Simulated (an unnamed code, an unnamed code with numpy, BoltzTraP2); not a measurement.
## CdGeS2 (invented, CuAu-ordered zincblende type): hole mobility, acoustic against temperature, fitted and tested on a withheld row

System: CdGeS2 (invented, CuAu-ordered zincblende type), 1 Cd, 1 Ge and 2 S in the cell, space group P-4m2. Cell as run: a = 4.213, b = 4.213, c = 5.852 Å, angles 90.0, 90.0, 90.0°, 4 atoms. From the study “CdGeS2 (invented, CuAu-ordered zincblende type): polar coupling, polarons and model mobilities”.

Method: DFT PBEsol, scalar-relativistic, plane waves, PAW (unnamed code). Settings shared by all rows: cutoff 420 eV. The relaxation-time mobilities include in-scattering, computed again from the inputs after a first pass without it. The continuum model cannot tell whether a carrier traps itself on a few atoms, as holes do in many halides and oxides. Two models stand side by side: the polaron model dresses the carrier and counts polar modes alone, while the relaxation-time model keeps the bare mass and adds acoustic and impurity scattering, so their mobilities need not agree. Hellwarth's formula also reads low where kT is well under the phonon energy, by about 3kT/2ħω. These are closed-form models on parabolic, isotropic bands, good for trends.

Models at n = N_ionised = 1e16 cm^-3; no intervalley or optical deformation scattering.

Computed values, one withheld:

| temperature (K) | hole mobility, acoustic (cm²/Vs) |
| --- | --- |
| 100 | 1000.0 |
| 150 | 546.0 |
| 200 | 355.0 |
| 300 | 193.0 |
| 400 | 125.0 |
| 500 | 89.7 |
| 700 | ? |

Q: What hole mobility, acoustic should the row at temperature = 700 K hold? Fit a suitable law to the other rows.

**Law.** Phonon-limited mobilities often follow a power of the temperature over a limited range, a straight line of ln μ against ln T. Only rows from 200 K up are used. In symbols, ln μ = c0 + c1 ln T, with hole mobility, acoustic in cm²/Vs.

**Fit.** Least squares on 4 rows: the means are 5.80205 for ln T and 5.1149 for ln μ; the sums about the means are Sxx = 0.469506 and Sxy = -0.705378. So c1 = Sxy/Sxx = -1.5024 and c0 = 5.1149 − c1 × 5.80205 = 13.832.

| temperature (K) | ln T | ln μ | computed | fit | computed − fit |
| --- | --- | --- | --- | --- | --- |
| 200 | 5.2983 | 5.8721 | 355.0 | 354.90 | 0.10 |
| 300 | 5.7038 | 5.2627 | 193.0 | 192.98 | 0.02 |
| 400 | 5.9915 | 4.8283 | 125.0 | 125.26 | -0.26 |
| 500 | 6.2146 | 4.4965 | 89.7 | 89.58 | 0.12 |

The exponent is c1 = -1.5, so μ goes as T^-1.5 over this range. This recovers the T^(−3/2) law that the deformation-potential formula has built in.

**Prediction.** At temperature = 700 K, ln T = 6.5511, the fit gives ln μ = 3.9896, so the law predicts 54.03 cm²/Vs. The computed value is 54.2 cm²/Vs, 0.17 above the prediction. The row lies beyond the fitted rows, so this is an extrapolation.

Wall times in the study that this comes from, which may hold more runs than are used here (PBEsol, CdGeS2, 4 atoms), all on 2 threads of Intel Xeon Platinum 8488C (Sapphire Rapids), shared host:

| program | run | k-mesh | cutoff | dense mesh | runs | wall time |
| --- | --- | --- | --- | --- | --- | --- |
| unnamed code | SCF | 6×6×4 | 420 eV | – | 1 | 3.2 s |
| unnamed code | cell relaxation | 6×6×4 | 420 eV | – | 1 | 12 s |
| unnamed code | cell relaxation | 8×8×6 | 420 eV | – | 2 | 17 to 25 s each |
| unnamed code | SCF, dense-mesh levels and bands, from a saved state | 8×8×6 | 420 eV | 14×14×10 | 1 | 20 s |
| unnamed code | SCF and states at listed k-points, from a saved state | 8×8×6 | 420 eV | – | 3 | 5.2 to 21 s each |
| BoltzTraP2 | BoltzTraP2 interpolation and integration | – | – | 14×14×10 | 1 | 4.1 s |
| unnamed code | relaxation of atoms and states at listed k-points | 8×8×6 | 420 eV | – | 6 | 11 to 38 s each |
| unnamed code | DFPT phonons | 8×8×6 | 420 eV | – | 1 | 3.5 min |

[Hosts, paths, dates, database ids (printed as entryN), source tags and the programs' standing remarks are cut or masked in the printed files.]
